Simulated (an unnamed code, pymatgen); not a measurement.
# What cell gives these lines?

The list is the powder pattern of one crystalline phase, taken with Mo Kα1 X-rays, λ = 0.7093 Å. Its formula is TiGa4.

Calculated pattern (pymatgen): kinematic powder X-ray diffraction, neutral independent atoms without anomalous dispersion, Lorentz-polarisation factor of an unpolarised beam without monochromator, isotropic B of 1.37 Å² (Ga) and 1.08 Å² (Ti). Listed are all lines between 2° and 45°.

```
2θ (°)   d (Å)      I
 9.741  4.1770   13.7
13.793  2.9536   70.4
16.913  2.4116    6.0
19.554  2.0885  100.0
21.889  1.8680    2.6
24.008  1.7052   18.0
25.963  1.5787    2.9
27.791  1.4768   15.0
29.514  1.3923    1.3
31.150  1.3209   20.4
32.712  1.2594    0.6
34.210  1.2058   25.8
35.653  1.1585    1.2
38.397  1.0785    0.6
39.708  1.0442    6.4
40.984  1.0131    0.4
42.228  0.9845    6.1
43.443  0.9583    0.5
44.632  0.9340    6.9
```

Q: What are the crystal system, the lattice parameters and the possible space groups?

Take 1/d² = (2 sin θ/λ)² for each line. The values are whole multiples N of one number, 0.028658 Å⁻², so the metric is cubic with N = h² + k² + l².

| 2θ (°) | 1/d² (Å⁻²) | N | hkl | a = d√N (Å) |
| --- | --- | --- | --- | --- |
| 9.741 | 0.05731 | 2 | 110 | 5.9073 |
| 13.793 | 0.11463 | 4 | 200 | 5.9071 |
| 16.913 | 0.17194 | 6 | 211 | 5.9073 |
| 19.554 | 0.22927 | 8 | 220 | 5.9071 |
| 21.889 | 0.28659 | 10 | 310 | 5.9071 |
| 24.008 | 0.34391 | 12 | 222 | 5.9070 |
| 25.963 | 0.40120 | 14 | 321 | 5.9072 |
| 27.791 | 0.45853 | 16 | 400 | 5.9071 |
| 29.514 | 0.51585 | 18 | 411, 330 | 5.9071 |
| 31.150 | 0.57317 | 20 | 420 | 5.9071 |
| 32.712 | 0.63049 | 22 | 332 | 5.9071 |
| 34.210 | 0.68780 | 24 | 422 | 5.9071 |
| 35.653 | 0.74512 | 26 | 431, 510 | 5.9071 |
| 38.397 | 0.85975 | 30 | 521 | 5.9071 |
| 39.708 | 0.91706 | 32 | 440 | 5.9071 |
| 40.984 | 0.97438 | 34 | 530, 433 | 5.9071 |
| 42.228 | 1.03169 | 36 | 442, 600 | 5.9071 |
| 43.443 | 1.08900 | 38 | 532, 611 | 5.9072 |
| 44.632 | 1.14634 | 40 | 620 | 5.9071 |

All N are even. Halving them would give 7, 15, 23, 28 or 31, which no three squares sum to, so the factor stands.

Cell: a = 5.9071 Å; volume 206.1 Å³.

All indices obey h+k+l=2n, so the lattice is body-centred (I). The space group sets no further condition on zones or rows. Absences alone leave I23, I2_13, Im-3, I432, I-43m and Im-3m; intensities must choose among them.

In the model, 2 formula units of TiGa4 fill the cell, 20.6 Å³ a site, density 5.26 g/cm³.

Structure used (TiGa4, Im-3m (no. 229)):

```
site  atom    x    y    z
  8c    Ga  1/4  1/4  1/4
  2a    Ti    0    0    0
```

The structure is made up (other elements in a known structure type) and was relaxed with DFT (PBEsol) in that symmetry; it need not be stable.

Measured cost of the runs behind these results (TiGa4), all on 4 threads of Arm Neoverse V2, shared host:

| program | run | level | atoms | k-mesh | cutoff | wall time |
| --- | --- | --- | --- | --- | --- | --- |
| pymatgen | X-ray powder pattern | – | – | – | – | 1.5 s |
| unnamed code | cell relaxation | PBEsol | 5 | 7×7×7 | 420 eV | 6.4 s |

[Logs are printed without paths, hosts, clocks, repeated set-up lines and the standing remarks that a program may print on its own settings, such as how far it seeks lower states.]

[A formula made up here can match a known compound.]
